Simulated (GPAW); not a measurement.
## Screening of a field by 1T-GeI2 monolayer

Aim: the dipole that a field along the normal induces in 1T-GeI2 monolayer.

Main program and level: GPAW 26.7.0; GPAW, PAW setups; layer in a repeated cell with vacuum, relaxation of atoms and in-plane cell, in the first sound run; inputs show where later runs differ.

## 1. The starting structure

The cell holds 3 atoms: 2 I and 1 Ge. Cell: a = 4.330 Å, b = 4.330 Å, c = 17.789 Å, α = 90.0°, β = 90.0°, γ = 120.0°. Vacuum lies along c.

Structure file:

```cif
data_structure
_symmetry_space_group_name_H-M 'P 1'
_symmetry_Int_Tables_number 1
_cell_length_a 4.3300
_cell_length_b 4.3300
_cell_length_c 17.7889
_cell_angle_alpha 90.000
_cell_angle_beta 90.000
_cell_angle_gamma 120.000
_cell_volume 288.84
loop_
_atom_site_label
_atom_site_type_symbol
_atom_site_fract_x
_atom_site_fract_y
_atom_site_fract_z
_atom_site_occupancy
I1 I 0.66667 0.33333 0.44972 1
Ge2 Ge 0.00000 0.00000 0.50000 1
I3 I 0.33333 0.66667 0.55028 1
```

## 2. Relaxing the atoms

The atoms are relaxed first, since the surface dipole, and with it the work function, follows the positions of the outer layers.

File run.py:

```python
import json
import numpy as np
from ase import Atoms
from ase.filters import FrechetCellFilter
from ase.optimize import BFGS
from gpaw import GPAW, PW

slab = Atoms(
    ['I', 'Ge', 'I'],
    positions=[
        [2.16500, 1.24996, 8.00000],
        [0.00000, 0.00000, 8.89443],
        [-0.00000, 2.49993, 9.78885]],
    cell=[[4.33, 0.0, 0.0], [-2.165, 3.74989, 0.0], [0.0, 0.0, 17.7889]],
    pbc=[True, True, True])

slab.calc = GPAW(mode=PW(600), xc='PBE', kpts={'size': (9, 9, 1), 'gamma': True},
                 occupations={'name': 'fermi-dirac', 'width': 0.05}, nbands='200%',
                 convergence={'density': 1e-05}, maxiter=200,
                 symmetry={'tolerance': 1e-3}, txt='slab.txt')
result = {}
# The in-plane cell is free; stress needs a cell that repeats along all three vectors
path = []
opt = BFGS(FrechetCellFilter(slab, mask=[1, 1, 0, 0, 0, 1]), maxstep=0.2)
opt.attach(lambda: path.append((slab.get_potential_energy(), slab.positions.tolist(), slab.get_forces().tolist())))
result['relaxed'] = bool(opt.run(fmax=0.02, steps=45))
result['path'] = path
result['cell'] = slab.cell.tolist()
print('in-plane lattice', slab.cell.cellpar().round(4)[[0, 1, 5]])
energy = slab.get_potential_energy()
fermi = slab.calc.get_fermi_level()
v = slab.calc.get_electrostatic_potential().mean((0, 1)) - fermi
n = slab.calc.get_pseudo_density().mean((0, 1))
L = slab.cell[2, 2]
z = np.arange(len(v)) * L / len(v)
low, high = slab.positions[:, 2].min(), slab.positions[:, 2].max()
below, above = np.interp([low - 5.8, high + 5.8], z, v)
slopes = [np.interp(x, z, np.gradient(v, z)) for x in (low - 5.8, high + 5.8)]
eps = np.array([[slab.calc.get_eigenvalues(k, s) for k in range(len(slab.calc.get_ibz_k_points()))]
                for s in range(slab.calc.get_number_of_spins())]) - fermi
top, bottom = eps[eps < 0].max(), eps[eps > 0].min()
dipole = slab.get_dipole_moment()[2]
print(f'energy {energy:.4f} eV, Fermi level {fermi:.4f} eV, dipole {dipole:.5f} e A')
print(f'potential 5.8 A off the faces, from the Fermi level: lower {below:.4f} eV, upper {above:.4f} eV')
print(f'slope of the potential there: lower {slopes[0]:.5f}, upper {slopes[1]:.5f} eV/A')
print(f'nearest levels on the mesh: {top:.4f} and {bottom:.4f} eV')
print('magnetic moment', round(slab.get_magnetic_moment(), 3))
result.update(energy=energy, fermi=fermi, dipole=dipole, below=below, above=above, slopes=slopes, edges=[top, bottom],
              z=z.tolist(), v=v.tolist(), n=n.tolist(), positions=slab.positions.tolist(),
              forces=slab.get_forces(apply_constraint=False).tolist(), moments=slab.get_magnetic_moments().tolist())
json.dump(result, open('result.json', 'w'))
```

Started as:

```bash
$ OMP_NUM_THREADS=1 OPENBLAS_NUM_THREADS=1 python run.py
```

The program printed:

```text
Step          Energy          fmax
BFGS:    0       -4.654589        5.998512
BFGS:    1       -6.141853        3.890282
BFGS:    2       -7.706666        1.517248
BFGS:    3       -7.972560        0.849601
BFGS:    4       -8.034867        0.540262
BFGS:    5       -8.058451        0.582030
BFGS:    6       -8.104632        0.782056
BFGS:    7       -8.192008        0.967746
BFGS:    8       -8.307560        0.970018
BFGS:    9       -8.434222        0.703464
BFGS:   10       -8.546354        0.204005
BFGS:   11       -8.556865        0.026226
BFGS:   12       -8.557033        0.001652
in-plane lattice [  4.2997   4.2997 120.    ]
energy -8.5570 eV, Fermi level -1.5150 eV, dipole 0.00009 e A
potential 5.8 A off the faces, from the Fermi level: lower 4.8913 eV, upper 4.8924 eV
slope of the potential there: lower -0.00047, upper -0.00032 eV/A
nearest levels on the mesh: -1.0829 and 1.0265 eV
magnetic moment 0.0
```

It took 8 min on 1 thread of Arm Neoverse V2, shared host; peak memory 0.42 GiB.

This step gave:

| Property | Result |
| --- | --- |
| dipole along the normal | 8.63e-5 e·Å |
| levels nearest the Fermi level on the mesh | -1.083, 1.026 eV from the Fermi level |

The electrostatic potential energy of an electron (without an applied field's), less the Fermi level, planar mean by z:

| z (Å) | electrostatic potential energy of an electron (without an applied field's), less the Fermi level, planar mean (eV) |
| --- | --- |
| 0.0 | 4.89 |
| 0.5 | 4.89 |
| 1.0 | 4.89 |
| 1.5 | 4.89 |
| 2.0 | 4.89 |
| 2.5 | 4.89 |
| 3.0 | 4.89 |
| 3.5 | 4.89 |
| 4.0 | 4.89 |
| 4.5 | 4.87 |
| 5.0 | 4.80 |
| 5.5 | 4.51 |
| 6.0 | 3.23 |
| 6.5 | -1.81 |
| 7.0 | -12.1 |
| 7.5 | -8.88 |
| 8.0 | -1.86 |
| 8.5 | -4.64 |
| 9.0 | -8.31 |
| 9.5 | -2.34 |
| 10.0 | -3.66 |
| 10.5 | -12.6 |
| 11.0 | -7.89 |
| 11.5 | 1.10 |
| 12.0 | 4.00 |
| 12.5 | 4.69 |
| 13.0 | 4.85 |
| 13.5 | 4.88 |
| 14.0 | 4.89 |
| 14.5 | 4.89 |
| 15.0 | 4.89 |
| 15.5 | 4.89 |
| 16.0 | 4.89 |
| 16.5 | 4.89 |
| 17.0 | 4.89 |
| 17.5 | 4.89 |

Pseudo valence density, planar mean against z:

| z (Å) | pseudo valence density, planar mean (e/Å³) |
| --- | --- |
| 0.00 | 3.5e-7 |
| 0.51 | -3.2e-7 |
| 1.02 | 3.2e-7 |
| 1.36 | 3.3e-7 |
| 1.86 | 0 |
| 2.37 | 1.8e-6 |
| 2.88 | 7.8e-6 |
| 3.39 | 3.5e-5 |
| 3.73 | 9.5e-5 |
| 4.24 | 4.3e-4 |
| 4.74 | 0.00195 |
| 5.25 | 0.00884 |
| 5.76 | 0.0390 |
| 6.27 | 0.145 |
| 6.61 | 0.238 |
| 7.12 | 0.119 |
| 7.62 | 0.273 |
| 8.13 | 0.222 |
| 8.64 | 0.130 |
| 8.98 | 0.0325 |
| 9.49 | 0.220 |
| 10.00 | 0.268 |
| 10.50 | 0.149 |
| 11.01 | 0.228 |
| 11.35 | 0.199 |
| 11.86 | 0.0623 |
| 12.37 | 0.0146 |
| 12.88 | 0.00322 |
| 13.38 | 7.1e-4 |
| 13.89 | 1.6e-4 |
| 14.23 | 5.8e-5 |
| 14.74 | 1.3e-5 |
| 15.25 | 2.9e-6 |
| 15.76 | 7.6e-7 |
| 16.26 | 0 |
| 16.60 | 0 |
| 17.11 | 3.3e-7 |
| 17.62 | -3.4e-7 |

The relaxation lowered the energy of the cell by 3.90 eV (energies extrapolated to zero smearing; the optimiser's log prints free energies). The largest force left on a free atom is 0.0010 eV/Å.

## 3. The slab's potential

With the geometry fixed, the planar mean of the potential gives the vacuum level on each side.

This step: GPAW, PAW setups; slab in vacuum (GPAW 26.7.0).

The cell differs from the one that the last finished run ended in (c 17.789 → 19.488 Å).

Changes to run.py since step 2:

```diff
@@ -3,4 +3,2 @@
 from ase import Atoms
-from ase.filters import FrechetCellFilter
-from ase.optimize import BFGS
 from gpaw import GPAW, PW
@@ -10,21 +8,14 @@
     positions=[
-        [2.16500, 1.24996, 8.00000],
-        [0.00000, 0.00000, 8.89443],
-        [-0.00000, 2.49993, 9.78885]],
-    cell=[[4.33, 0.0, 0.0], [-2.165, 3.74989, 0.0], [0.0, 0.0, 17.7889]],
-    pbc=[True, True, True])
+        [2.14986, 1.24122, 8.00000],
+        [-0.00000, 0.00000, 9.74427],
+        [0.00000, 2.48245, 11.48852]],
+    cell=[[4.29972, -0.0, 0.0], [-2.14986, 3.72367, 0.0], [0.0, 0.0, 19.4885]],
+    pbc=[True, True, False])
 
-slab.calc = GPAW(mode=PW(600), xc='PBE', kpts={'size': (9, 9, 1), 'gamma': True},
+slab.calc = GPAW(mode=PW(400), xc='PBE', kpts={'size': (9, 9, 1), 'gamma': True},
                  occupations={'name': 'fermi-dirac', 'width': 0.05}, nbands='200%',
                  convergence={'density': 1e-05}, maxiter=200,
+                 poissonsolver={'dipolelayer': 'xy'},
                  symmetry={'tolerance': 1e-3}, txt='slab.txt')
 result = {}
-# The in-plane cell is free; stress needs a cell that repeats along all three vectors
-path = []
-opt = BFGS(FrechetCellFilter(slab, mask=[1, 1, 0, 0, 0, 1]), maxstep=0.2)
-opt.attach(lambda: path.append((slab.get_potential_energy(), slab.positions.tolist(), slab.get_forces().tolist())))
-result['relaxed'] = bool(opt.run(fmax=0.02, steps=45))
-result['path'] = path
-result['cell'] = slab.cell.tolist()
-print('in-plane lattice', slab.cell.cellpar().round(4)[[0, 1, 5]])
 energy = slab.get_potential_energy()
```

The program printed:

```text
energy -8.5534 eV, Fermi level -1.7683 eV, dipole 0.00110 e A
potential 5.8 A off the faces, from the Fermi level: lower 4.8525 eV, upper 4.8488 eV
slope of the potential there: lower -0.00011, upper 0.00011 eV/A
nearest levels on the mesh: -1.1238 and 0.9855 eV
magnetic moment 0.0
```

Wall time 15 s (1 thread); peak memory 0.21 GiB.

Numbers from this step:

```yaml
dipole_along_the_normal: 0.001103 e·Å
levels_nearest_the_fermi_level_on_the_mesh: -1.124, 0.9855 eV from the Fermi level
upper_work_function: 4.849 eV
lower_work_function: 4.853 eV
upper_ionisation_energy: 5.973 eV
```

The electrostatic potential energy of an electron (without an applied field's), less the Fermi level, planar mean by z:

| z (Å) | electrostatic potential energy of an electron (without an applied field's), less the Fermi level, planar mean (eV) |
| --- | --- |
| 0.0 | 4.85 |
| 0.5 | 4.85 |
| 1.0 | 4.85 |
| 1.5 | 4.85 |
| 2.0 | 4.85 |
| 2.5 | 4.85 |
| 3.0 | 4.85 |
| 3.5 | 4.85 |
| 4.0 | 4.85 |
| 4.5 | 4.85 |
| 5.0 | 4.85 |
| 5.5 | 4.82 |
| 6.0 | 4.72 |
| 6.5 | 4.26 |
| 7.0 | 2.27 |
| 7.5 | -4.79 |
| 8.0 | -13.4 |
| 8.5 | -5.96 |
| 9.0 | -1.73 |
| 9.5 | -6.81 |
| 10.0 | -6.65 |
| 10.5 | -1.69 |
| 11.0 | -6.17 |
| 11.5 | -13.3 |
| 12.0 | -4.53 |
| 12.5 | 2.35 |
| 13.0 | 4.28 |
| 13.5 | 4.72 |
| 14.0 | 4.82 |
| 14.5 | 4.84 |
| 15.0 | 4.85 |
| 15.5 | 4.85 |
| 16.0 | 4.85 |
| 16.5 | 4.85 |
| 17.0 | 4.85 |
| 17.5 | 4.85 |
| 18.0 | 4.85 |
| 18.5 | 4.85 |
| 19.0 | 4.85 |

Pseudo valence density, planar mean against z:

z (Å), pseudo valence density, planar mean (e/Å³) and a bar from the least value:
```
     0.00      0.000 
     0.65      0.000 
     1.30      0.000 
     1.95      0.000 
     2.60      0.000 
     3.25      0.000 
     3.90      0.000 
     4.55      0.000 
     5.41      0.001 
     6.06      0.008 #
     6.71      0.052 ######
     7.36      0.220 #########################
     8.01      0.119 #############
     8.66      0.265 ##############################
     9.31      0.206 #######################
     9.96      0.106 ############
    10.61      0.231 ##########################
    11.26      0.191 ######################
    11.91      0.237 ###########################
    12.56      0.092 ##########
    13.21      0.015 ##
    13.86      0.002 
    14.72      0.000 
    15.37      0.000 
    16.02      0.000 
    16.67      0.000 
    17.32      0.000 
    17.97      0.000 
    18.62      0.000 
    19.27      0.000
```

The layer is gapped, so the Fermi level lies somewhere inside the gap, set by smearing and numerics, and these work functions are no property of the material; the band edges below the vacuum level are. The potential is flat to 1.1e-4 eV/Å where it is read, so the vacuum is wide enough.

## 4. Field on

A uniform field along the normal polarises the slab; the atoms stay fixed, so this is the electronic response alone.

Changes to run.py since step 3:

```diff
@@ -4,2 +4,3 @@
 from gpaw import GPAW, PW
+from gpaw.external import ConstantElectricField
 
@@ -18,2 +19,3 @@
                  poissonsolver={'dipolelayer': 'xy'},
+                 external=ConstantElectricField(-0.2, [0, 0, 1]),
                  symmetry={'tolerance': 1e-3}, txt='slab.txt')
```

The program printed:

```text
energy -8.5633 eV, Fermi level -1.7671 eV, dipole -0.09930 e A
potential 5.8 A off the faces, from the Fermi level: lower 4.2893 eV, upper 5.4116 eV
slope of the potential there: lower -0.00011, upper 0.00012 eV/A
nearest levels on the mesh: -1.1264 and 0.9823 eV
magnetic moment 0.0
```

The job ended after 48 s (1 thread; peak memory 0.29 GiB).

Numbers from this step:

| Quantity | Value |
| --- | --- |
| dipole along the normal | -0.09930 e·Å |
| levels nearest the Fermi level on the mesh | -1.126, 0.9823 eV from the Fermi level |
| potential below the slab, the applied field's own ramp left out | 4.289 eV from the Fermi level |
| potential above the slab, the applied field's own ramp left out | 5.412 eV from the Fermi level |

Electrostatic potential energy of an electron (without an applied field's), less the Fermi level, planar mean against z:

z (Å), electrostatic potential energy of an electron (without an applied field's), less the Fermi level, planar mean (eV) and a bar from the least value:
```
      0.0        4.9 #############################
      0.5        4.3 ############################
      1.0        4.3 ############################
      1.5        4.3 ############################
      2.0        4.3 ############################
      2.5        4.3 ############################
      3.0        4.3 ############################
      3.5        4.3 ############################
      4.0        4.3 ############################
      4.5        4.3 ############################
      5.0        4.3 ############################
      5.5        4.3 ############################
      6.0        4.2 ############################
      6.5        3.7 ###########################
      7.0        1.8 ########################
      7.5       -5.2 #############
      8.0      -13.7 
      8.5       -6.2 ############
      9.0       -1.9 ###################
      9.5       -6.9 ###########
     10.0       -6.6 ###########
     10.5       -1.6 ###################
     11.0       -5.9 ############
     11.5      -13.0 #
     12.0       -4.1 ###############
     12.5        2.8 ##########################
     13.0        4.8 #############################
     13.5        5.3 ##############################
     14.0        5.4 ##############################
     14.5        5.4 ##############################
     15.0        5.4 ##############################
     15.5        5.4 ##############################
     16.0        5.4 ##############################
     16.5        5.4 ##############################
     17.0        5.4 ##############################
     17.5        5.4 ##############################
     18.0        5.4 ##############################
     18.5        5.4 ##############################
     19.0        5.4 ##############################
```

Force by atom:

| atom | x (eV/Å) | y (eV/Å) | z (eV/Å) | size |
| --- | --- | --- | --- | --- |
| I1 | 0.0000 | 0.0000 | 0.0297 | 0.0297 |
| Ge2 | 0.0000 | 0.0000 | -0.0627 | 0.0627 |
| I3 | 0.0000 | 0.0000 | 0.0333 | 0.0333 |

The dipole is now -0.0993 e Å, against 0.0011 in the run without a field.

## 5. In a field

Changes to run.py since step 4:

```diff
@@ -19,3 +19,3 @@
                  poissonsolver={'dipolelayer': 'xy'},
-                 external=ConstantElectricField(-0.2, [0, 0, 1]),
+                 external=ConstantElectricField(-0.1, [0, 0, 1]),
                  symmetry={'tolerance': 1e-3}, txt='slab.txt')
```

The program printed:

```text
energy -8.5558 eV, Fermi level -1.7298 eV, dipole -0.04964 e A
potential 5.8 A off the faces, from the Fermi level: lower 4.5319 eV, upper 5.0930 eV
slope of the potential there: lower -0.00011, upper 0.00011 eV/A
nearest levels on the mesh: -1.1626 and 0.9466 eV
magnetic moment 0.0
```

The job ended after 42 s (1 thread; peak memory 0.29 GiB).

Numbers from this step:

```
dipole along the normal                                         : -0.04964 e·Å
levels nearest the Fermi level on the mesh                      : -1.163, 0.9466 eV from the Fermi level
potential below the slab, the applied field's own ramp left out : 4.532 eV from the Fermi level
potential above the slab, the applied field's own ramp left out : 5.093 eV from the Fermi level
```

Electrostatic potential energy of an electron (without an applied field's), less the Fermi level, planar mean against z:

| z (Å) | electrostatic potential energy of an electron (without an applied field's), less the Fermi level, planar mean (eV) |
| --- | --- |
| 0 | 4.81 |
| 1 | 4.53 |
| 2 | 4.53 |
| 3 | 4.53 |
| 4 | 4.53 |
| 5 | 4.53 |
| 6 | 4.40 |
| 7 | 1.99 |
| 8 | -13.6 |
| 9 | -1.84 |
| 10 | -6.66 |
| 11 | -6.09 |
| 12 | -4.36 |
| 13 | 4.50 |
| 14 | 5.06 |
| 15 | 5.09 |
| 16 | 5.09 |
| 17 | 5.09 |
| 18 | 5.09 |
| 19 | 5.09 |

The dipole is now -0.0496 e Å, against 0.0011 in the run without a field.

## 6. In a field

Changes to run.py since step 5:

```diff
@@ -19,3 +19,3 @@
                  poissonsolver={'dipolelayer': 'xy'},
-                 external=ConstantElectricField(-0.1, [0, 0, 1]),
+                 external=ConstantElectricField(-0.05, [0, 0, 1]),
                  symmetry={'tolerance': 1e-3}, txt='slab.txt')
```

The program printed:

```text
energy -8.5540 eV, Fermi level -1.7327 eV, dipole -0.02481 e A
potential 5.8 A off the faces, from the Fermi level: lower 4.6750 eV, upper 4.9553 eV
slope of the potential there: lower -0.00011, upper 0.00011 eV/A
nearest levels on the mesh: -1.1595 and 0.9499 eV
magnetic moment 0.0
```

Wall time 39 s (1 thread); peak memory 0.29 GiB.

Electrostatic potential energy of an electron (without an applied field's), less the Fermi level, planar mean against z:

| z (Å) | electrostatic potential energy of an electron (without an applied field's), less the Fermi level, planar mean (eV) |
| --- | --- |
| 0.0 | 4.82 |
| 0.5 | 4.68 |
| 1.0 | 4.68 |
| 1.5 | 4.68 |
| 2.0 | 4.68 |
| 2.5 | 4.67 |
| 3.0 | 4.67 |
| 3.5 | 4.67 |
| 4.0 | 4.67 |
| 4.5 | 4.67 |
| 5.0 | 4.67 |
| 5.5 | 4.64 |
| 6.0 | 4.54 |
| 6.5 | 4.09 |
| 7.0 | 2.11 |
| 7.5 | -4.93 |
| 8.0 | -13.5 |
| 8.5 | -6.05 |
| 9.0 | -1.81 |
| 9.5 | -6.86 |
| 10.0 | -6.67 |
| 10.5 | -1.69 |
| 11.0 | -6.15 |
| 11.5 | -13.3 |
| 12.0 | -4.46 |
| 12.5 | 2.44 |
| 13.0 | 4.37 |
| 13.5 | 4.82 |
| 14.0 | 4.92 |
| 14.5 | 4.95 |
| 15.0 | 4.95 |
| 15.5 | 4.95 |
| 16.0 | 4.96 |
| 16.5 | 4.96 |
| 17.0 | 4.96 |
| 17.5 | 4.96 |
| 18.0 | 4.96 |
| 18.5 | 4.96 |
| 19.0 | 4.96 |

## 7. Field on

Changes to run.py since step 6:

```diff
@@ -19,3 +19,3 @@
                  poissonsolver={'dipolelayer': 'xy'},
-                 external=ConstantElectricField(-0.05, [0, 0, 1]),
+                 external=ConstantElectricField(0.05, [0, 0, 1]),
                  symmetry={'tolerance': 1e-3}, txt='slab.txt')
```

The program printed:

```text
energy -8.5540 eV, Fermi level -1.7327 eV, dipole 0.02481 e A
potential 5.8 A off the faces, from the Fermi level: lower 4.9554 eV, upper 4.6750 eV
slope of the potential there: lower -0.00011, upper 0.00011 eV/A
nearest levels on the mesh: -1.1595 and 0.9499 eV
magnetic moment 0.0
```

Wall time 39 s (1 thread); peak memory 0.29 GiB.

## 8. In a field

Changes to run.py since step 7:

```diff
@@ -19,3 +19,3 @@
                  poissonsolver={'dipolelayer': 'xy'},
-                 external=ConstantElectricField(0.05, [0, 0, 1]),
+                 external=ConstantElectricField(0.1, [0, 0, 1]),
                  symmetry={'tolerance': 1e-3}, txt='slab.txt')
```

The program printed:

```text
energy -8.5558 eV, Fermi level -1.7298 eV, dipole 0.04965 e A
potential 5.8 A off the faces, from the Fermi level: lower 5.0930 eV, upper 4.5319 eV
slope of the potential there: lower -0.00011, upper 0.00011 eV/A
nearest levels on the mesh: -1.1626 and 0.9466 eV
magnetic moment 0.0
```

Run time: 44 s. Hardware: 1 thread; peak memory 0.29 GiB.

The dipole is now 0.0496 e Å, against 0.0011 in the run without a field.

(Continued in part 2 of 2.)

[Logs are printed without paths, hosts, clocks, repeated set-up lines and the standing remarks that a program may print on its own settings, such as how far it seeks lower states.]

[Hosts, paths, dates, database ids (printed as entryN), source tags and the programs' standing remarks are cut or masked in the printed files.]
